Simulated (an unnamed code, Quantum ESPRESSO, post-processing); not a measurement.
Entries from a set of simulations; values are calculated unless marked as measured.

```json
{"subject": "vacuum gap of 6.0 Å between two Ca(100) faces: ballistic transmission", "lattice_ang": [[3.9032, 0.0, 0.0], [0.0, 3.9032, 0.0], [0.0, 0.0, 36.36]], "atoms": [["Ca", 0.0, 0.0, 0.0], ["Ca", 0.5, 0.5, 0.0759], ["Ca", 0.0, 0.0, 0.1518], ["Ca", 0.5, 0.5, 0.2277], ["Ca", 0.0, 0.0, 0.3036], ["Ca", 0.5, 0.5, 0.3795], ["Ca", 0.0, 0.0, 0.5446], ["Ca", 0.5, 0.5, 0.6205], ["Ca", 0.0, 0.0, 0.6964], ["Ca", 0.5, 0.5, 0.7723], ["Ca", 0.0, 0.0, 0.8482], ["Ca", 0.5, 0.5, 0.9241]], "method": "plane-wave DFT, PBE, GBRV ultrasoft pseudopotentials (and 3 further levels or steps)", "program": "Quantum ESPRESSO 7.5, the unnamed code and post-processing", "settings_of_one_run": "cutoff 40 Ry, smearing, Marzari-Vanderbilt smearing, smearing width 0.01 Ry, SCF threshold 1.00e-7 Ry, gbrv-pbe-1.5 potentials, 6×6×1 k-mesh, mpi ranks 2, pools 2, omp threads 1", "notes": "Points with over 2.5 times the mean carry 47 % of T, so the mean leans on few points, and the mesh was not tested. The geometry is as built, not relaxed, and the leads are short. Semilocal functionals lack the image potential in a vacuum gap.", "results": {"conductance_from_t_at_the_fermi_level_a_cell": "0.172 G₀", "conductance_per_area": "87.5 S/μm²", "lead_channels_per_spin": "1.10", "the_same_conductance_by_dft": "0.167 G₀"}}
```

Wall times in the study that this comes from, which may hold more runs than are used here (PBE, Ca, 12 atoms), on shared hosts:

| program | run | k-mesh | cutoff | hardware | wall time |
| --- | --- | --- | --- | --- | --- |
| unnamed code | SCF and transmission | 6×6×1 | 420 eV | 2 threads of Arm Neoverse N1 | 2.8 min |

Each time is that of one step. Some steps read the files of earlier runs, which need not all be listed here.

[Logs are printed without paths, hosts, clocks, repeated set-up lines and the standing remarks that a program may print on its own settings, such as how far it seeks lower states.]

[Hosts, paths, dates, database ids (printed as entryN), source tags and the programs' standing remarks are cut or masked in the printed files.]

[Maps of the electrostatic potential energy from the unnamed code leave out the sawtooth potential of an applied field or a dipole correction, so their vacuum need not be flat; planar profiles and work functions include it.]
